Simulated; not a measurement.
# Dielectric function and optical constants of BaZnPF

Wanted: where BaZnPF starts to absorb, how strongly, and its refractive index.

Main program and level: unnamed code; DFT, PBEsol, plane-wave PAW, default files, scalar-relativistic, independent-particle optical response without local fields.

### 1. The starting structure

Symmetry: P4/nmm, No. 129, tetragonal system. The conventional cell has a = 4.156 Å, b = 4.156 Å, c = 9.457 Å, α = 90.00°, β = 90.00°, γ = 90.00°. Nearest to Ba lie 4 F at 2.62 Å and 4 P at 3.41 Å. Nearest to Zn lie 4 P at 2.51 Å. P has 4 Zn at 2.51 Å and 4 Ba at 3.41 Å nearest. F has 4 Ba at 2.62 Å nearest. Farther neighbours and most contacts between anions are not listed.

### 2. Ground state and bands

The self-consistent density comes first; it also tells whether there is a gap, which decides the occupations and the need for a Drude term.

This step: DFT, PBEsol, plane-wave PAW, default files, scalar-relativistic, ground state.

input.yaml reads:

```yaml
crystal:
  lattice:
    - [4.15634, 0.0, 0.0]
    - [0.0, 4.15634, 0.0]
    - [0.0, 0.0, 9.45743]
  atoms:
    - { symbol: Ba, position: [0.0, 0.5, 0.66823] }
    - { symbol: Ba, position: [0.5, 0.0, 0.33177] }
    - { symbol: Zn, position: [0.0, 0.0, 0.0] }
    - { symbol: Zn, position: [0.5, 0.5, 0.0] }
    - { symbol: P, position: [0.5, 0.0, 0.8509] }
    - { symbol: P, position: [0.0, 0.5, 0.1491] }
    - { symbol: F, position: [0.0, 0.0, 0.5] }
    - { symbol: F, position: [0.5, 0.5, 0.5] }
kpoints:
  mp_grid: { grid: [6, 6, 3] }
  band_path:
    path:
      - [[0.0, 0.0, 0.0], [0.0, 0.5, 0.0], [0.5, 0.5, 0.0], [0.0, 0.0, 0.0], [0.0, 0.0, 0.5], [0.0, 0.5, 0.5], [0.5, 0.5, 0.5], [0.0, 0.0, 0.5]]
      - [[0.0, 0.5, 0.0], [0.0, 0.5, 0.5]]
      - [[0.5, 0.5, 0.0], [0.5, 0.5, 0.5]]
    npoints: 5
scf:
  occupations: { method: fermi_dirac, width: 0.05 }
  n_extra_bands: 12
hamiltonian:
  xc: pbesol
  pseudopotentials: { kind: paw }
output:
  forces: true
  stress: true
  populations: true
  write_bands: true
```

Command:

```bash
> dft run input.yaml --threads 4 --pin off --max-ram 8192MiB --backend cpu --events-out ev --progress --plain --runs-dir out
```

Numbers of over 12 decimals in the logs are rounded to 6 here.

What it wrote:

```text
scf.n_extra_bands = 12 over 34 filled bands (N_el = 68.0): the run solves 46 bands
Engine: dft, x86_64-unknown-linux-gnu
Pseudopotentials: kind: paw
Pseudopotential: Ba, paw, valence charge 10, recommended cutoff 420 eV (normal), Ba.paw
Pseudopotential: Zn, paw, valence charge 12, recommended cutoff 420 eV (normal), Zn.paw
Pseudopotential: P, paw, valence charge 5, recommended cutoff 420 eV (normal), P.paw
Pseudopotential: F, paw, valence charge 7, recommended cutoff 420 eV (normal), F.paw
Functional definition: PBEsol
  exchange = pbesol_x
  correlation = pbesol_c
Crystal: 8 atoms, lattice volume = 163.379 Å³
Basis set: ecut = 420 eV, 3159 PW (Γ), exchange–correlation on 60×60×128 points (8 copies of the dense FFT grid, shifted against one another)
Bands: 46, of which v1, the nominal top of the filled ones, is band 34 counted from 1 (33 counted from 0)
Symmetry: 16 space group operations
Space group: P4/nmm (ITA 129), of the structure as read, at distance tolerance 5.5e-5 Å
k-points: 20 of 108
Non-local potential: Ba, projectors of the file, l = 0: 3, l = 1: 2, l = 2: 2, l = 3: 2
Non-local potential: Zn, projectors of the file, l = 0: 2, l = 1: 2, l = 2: 3, l = 3: 1
Non-local potential: P, projectors of the file, l = 0: 2, l = 1: 2, l = 2: 2
Non-local potential: F, projectors of the file, l = 0: 2, l = 1: 2, l = 2: 1
PAW form: soft (Blöchl's): semilocal exchange-correlation on the pseudo side does not see the compensation charge
PAW frozen core: Ba, regenerated for the run's functional, and the local potential with it (the file was generated under x = pbe(κ = 0.804, μ = 0.219515), c = pbe(β = 0.066725))
PAW frozen core: Zn, regenerated for the run's functional, and the local potential with it (the file was generated under x = pbe(κ = 0.804, μ = 0.219515), c = pbe(β = 0.066725))
PAW frozen core: P, regenerated for the run's functional, and the local potential with it (the file was generated under x = pbe(κ = 0.804, μ = 0.219515), c = pbe(β = 0.066725))
PAW frozen core: F, regenerated for the run's functional, and the local potential with it (the file was generated under x = pbe(κ = 0.804, μ = 0.219515), c = pbe(β = 0.066725))
PAW one-centre angular grid: Ba, 194 points (default); XC on 64 Gauss nodes
PAW one-centre angular grid: Zn, 590 points (default); XC on 64 Gauss nodes
PAW one-centre angular grid: P, 110 points (default); XC on 64 Gauss nodes
PAW one-centre angular grid: F, 110 points (default); XC on 64 Gauss nodes
Initial density: superposition of atomic densities (neutral atoms: chi_scale 0, normalization atom), corrected by the library's trained network
Initial wavefunctions: pseudopotential atomic-orbital guess
Functional: x = pbesol(κ = 0.804, μ = 0.123457), c = pbesol(β = 0.046)
SCF iter   1: F=—  HF=-21377.729953 eV  |F-HF|=—  |Δ(HF+E_count)|=         —  Δρ=8.22e-3  dr2=9.60e-2  ethr=1.77e-3  ⟨swp⟩=9.6  Hψ=5305  notcnv=0  defer=23
preconditioner: auto → Resta (q_TF=auto, 2.357 Å⁻¹)  ε∞=5.1  [insulator: Δε(μ)=0.275 eV  Ē_g=11.161 eV  σ=0.050 eV  W_gap=0.84  n_scr=38 (ndim 8)  ℏωp=22.5 eV  f_vac=0.011  D(μ)=0.13/eV (n_scr^D=0)  ε∞_Penn≈5.1]
SCF iter   2: F=—  HF=-21377.703312 eV  |F-HF|=—  |Δ(HF+E_count)|=   2.66e-2  Δρ=2.26e-3  dr2=1.14e-2  ethr=1.41e-4  ⟨swp⟩=2.2  Hψ=1838  notcnv=0  defer=123
SCF iter   3: F=—  HF=-21377.701366 eV  |F-HF|=—  |Δ(HF+E_count)|=   1.95e-3  Δρ=1.03e-3  dr2=2.54e-3  ethr=1.67e-5  ⟨swp⟩=2.0  Hψ=993  notcnv=0  defer=123
SCF iter   4: F=—  HF=-21377.701197 eV  |F-HF|=—  |Δ(HF+E_count)|=   1.69e-4  Δρ=4.00e-4  dr2=1.82e-4  ethr=3.73e-6  ⟨swp⟩=2.0  Hψ=1269  notcnv=0  defer=123
SCF iter   5: F=—  HF=-21377.701210 eV  |F-HF|=—  |Δ(HF+E_count)|=   1.32e-5  Δρ=2.35e-4  dr2=8.34e-5  ethr=2.67e-7  ⟨swp⟩=2.0  Hψ=1266  notcnv=0  defer=123
SCF iter   6: F=—  HF=-21377.701171 eV  |F-HF|=—  |Δ(HF+E_count)|=   3.90e-5  Δρ=4.92e-5  dr2=5.91e-6  ethr=1.23e-7  ⟨swp⟩=2.0  Hψ=1220  notcnv=0  defer=123
SCF iter   7: F=—  HF=-21377.701175 eV  |F-HF|=—  |Δ(HF+E_count)|=   3.49e-6  Δρ=1.41e-5  dr2=3.87e-7  ethr=8.70e-9  ⟨swp⟩=2.5  Hψ=1460  notcnv=0  defer=123
SCF iter   8: F=-21377.701175 eV  HF=-21377.701175 eV  |F-HF|=7.62e-9  |Δ(HF+E_count)|=   1.39e-7  Δρ=3.77e-6  dr2=2.83e-8  ethr=1.47e-10  ⟨swp⟩=13.3  Hψ=5286  notcnv=0
SCF 1 converged in 8 iterations: F = -21377.701175 eV  dr2 = 2.83e-8
  greatest PAW one-centre occupation: 0.983 electrons in one spin orbital (limit 2), on the Zn atom at site 3 (counted from 0), in its partial waves of l = 2
NSCF: frozen V_eff on 48 k-points
SCF converged after 8 iterations
Free energy (F): -21377.701175 eV
Harris-Foulkes:  -21377.701175 eV  (|F-HF|=7.62e-9)
Internal energy: -21377.700395 eV  (E = F + TS)
E sigma→0 (E₀):  -21377.700785 eV
Entropy (-TS):   -0.000780 eV (-0.098 meV/atom)
Fermi energy:    8.580112 eV
--- Per-component energies (eV) ---
  E_band       = -46.817360
  E_kinetic    = 1152.968315
  E_local      = -5944.998474  (includes V_loc(G=0)·N_el)
  E_nonlocal   = 1560.063582
  E_hartree    = 2449.373533
  E_xc         = -887.056392
  E_vxc        = -703.972576  (∫ρ·V_xc dr)
  E_paw        = -15356.072113  (= ΣΔE_a)
  E_vpaw       = -1009.632215  (= ΣTr[D̂ρ^β])
  E_aug_tail   = 0.003298  (compensation charges beyond the density's cutoff)
  E_ewald      = -4354.056797
  E_core_change = 2.074654  (= ΣΔE_core)
  E_smearing   = -0.000780  (= −TS)
  E_closure    = 0.000000  (closes the sum)
  Σ components = -21377.701175   (vs F -21377.701175, Δ=0.00e0)
--- Forces (eV/Å), atoms counted from 1 ---
  atom   1  Ba    -0.00000000     0.00000000    -0.01852752
  atom   2  Ba    -0.00000000     0.00000000     0.01852752
  atom   3  Zn     0.00000000     0.00000000     0.00000000
  atom   4  Zn     0.00000000     0.00000000     0.00000000
  atom   5  P      0.00000000     0.00000000     0.11370827
  atom   6  P      0.00000000     0.00000000    -0.11370827
  atom   7  F      0.00000000     0.00000000     0.00000000
  atom   8  F      0.00000000     0.00000000    -0.00000000
  max |Σ_I F_I| component: 2.78e-17 eV/Å
--- Stress (GPa, compression-positive) ---
       -2.452073       0.000000       0.000000
        0.000000      -2.452073       0.000000
        0.000000       0.000000      -2.202408
  P = ⅓ Tr σ = -2.3689 GPa (-23.689 kbar)
--- Band table (eV; the first three rows and the last of 20) ---
  k-point 0: bands = [... 30 lower, 6.1480, 7.8020, 8.3580, 8.3580, 8.7198, 9.8981, 10.5833, 10.6668, ... 8 higher]
  k-point 1: bands = [... 30 lower, 6.1467, 7.5942, 8.3534, 8.3534, 8.7991, 9.9915, 10.2212, 11.1138, ... 8 higher]
  k-point 2: bands = [... 30 lower, 6.3415, 7.4991, 7.8364, 8.2594, 9.4397, 10.7130, 10.8228, 11.6031, ... 8 higher]
  k-point 19: bands = [... 30 lower, 5.9195, 5.9195, 5.9579, 5.9579, 10.9446, 10.9446, 11.5646, 11.5646, ... 8 higher]
--- Löwdin populations: 8 sites ---
  site symbol       q [e]
     0     Ba      8.3170
     1     Ba      8.3170
     2     Zn     10.8312
     3     Zn     10.8312
     4      P      6.5394
     5      P      6.5394
     6      F      7.7690
     7      F      7.7690
  spilling = 0.015983 (of n_electrons = 68.000000)
```

Elapsed: 7.5 s, on 4 threads of Intel Xeon at 2.70GHz, shared host; peak memory 0.65 GiB.

In the SCF lines HF is the Harris–Foulkes energy and dr2 the Hartree energy of the density residual, in eV; the loop may stop once dr2 is under the threshold and the program's other checks hold. Hψ counts applications of the Hamiltonian.

Numbers from this step:

```
free energy                  : -21377.7012 eV
Fermi energy                 : 8.580 eV
gap by band count            : 0.3618 eV
electrons                    : 68
symmetry operations          : 16
pressure                     : -2.369 GPa
volume                       : 163.4 Å³
gap on the path              : 0.3618 eV
least direct gap on the path : 0.3618 eV
```

There is a gap, 0.36 eV on the path, so no carriers' term is needed. The cell is left with a pressure of -2.4 GPa and forces up to 0.11 eV/Å, as it stands unrelaxed at this level.

Electronic bands along the path, in eV, zero at the Fermi level; v1 is the highest filled band, c1 the lowest empty one:

| point | v4 | v3 | v2 | v1 | c1 | c2 | c3 | c4 |
| --- | --- | --- | --- | --- | --- | --- | --- | --- |
| Γ | -2.43 | -0.78 | -0.22 | -0.22 | 0.14 | 1.32 | 2.00 | 2.09 |
| 0.60 of the way | -1.86 | -1.59 | -0.78 | -0.56 | 1.36 | 2.21 | 2.31 | 3.64 |
| X | -1.22 | -1.22 | -1.15 | -1.15 | 1.74 | 1.74 | 2.67 | 2.67 |
| 0.40 of the way | -2.18 | -2.18 | -1.55 | -1.55 | 2.40 | 2.40 | 3.05 | 3.05 |
| M | -2.71 | -2.71 | -2.58 | -2.58 | 2.27 | 2.27 | 2.91 | 2.91 |
| 0.40 of the way | -3.24 | -2.03 | -1.74 | -1.37 | 2.46 | 2.50 | 2.98 | 3.10 |
| Γ | -2.43 | -0.78 | -0.22 | -0.22 | 0.14 | 1.32 | 2.00 | 2.09 |
| 0.40 of the way | -2.43 | -0.88 | -0.22 | -0.22 | 0.17 | 1.35 | 1.82 | 2.29 |
| Z | -2.43 | -1.05 | -0.23 | -0.23 | 0.25 | 1.46 | 1.54 | 2.70 |
| 0.40 of the way | -2.15 | -1.12 | -0.78 | -0.39 | 1.07 | 2.17 | 2.46 | 3.17 |
| R | -1.21 | -1.21 | -1.14 | -1.14 | 1.84 | 1.84 | 2.64 | 2.64 |
| 0.60 of the way | -2.65 | -2.65 | -1.98 | -1.98 | 2.63 | 2.63 | 3.00 | 3.00 |
| A | -2.64 | -2.64 | -2.64 | -2.64 | 2.40 | 2.40 | 3.01 | 3.01 |
| 0.60 of the way | -3.16 | -1.39 | -1.11 | -0.81 | 2.45 | 2.78 | 3.15 | 3.38 |
| Z | -2.43 | -1.05 | -0.23 | -0.23 | 0.25 | 1.46 | 1.54 | 2.70 |
| jump to X | -1.22 | -1.22 | -1.15 | -1.15 | 1.74 | 1.74 | 2.67 | 2.67 |
| 0.40 of the way | -1.22 | -1.22 | -1.15 | -1.15 | 1.77 | 1.77 | 2.67 | 2.67 |
| R | -1.21 | -1.21 | -1.14 | -1.14 | 1.84 | 1.84 | 2.64 | 2.64 |
| jump to M | -2.71 | -2.71 | -2.58 | -2.58 | 2.27 | 2.27 | 2.91 | 2.91 |
| 0.40 of the way | -2.69 | -2.69 | -2.60 | -2.60 | 2.31 | 2.31 | 2.95 | 2.95 |
| A | -2.64 | -2.64 | -2.64 | -2.64 | 2.40 | 2.40 | 3.01 | 3.01 |

(Continued in part 2 of 2.)

[Logs are printed without paths, hosts, clocks, repeated set-up lines and the standing remarks that a program may print on its own settings, such as how far it seeks lower states.]

[Hosts, paths, dates, database ids (printed as entryN), source tags and the programs' standing remarks are cut or masked in the printed files.]
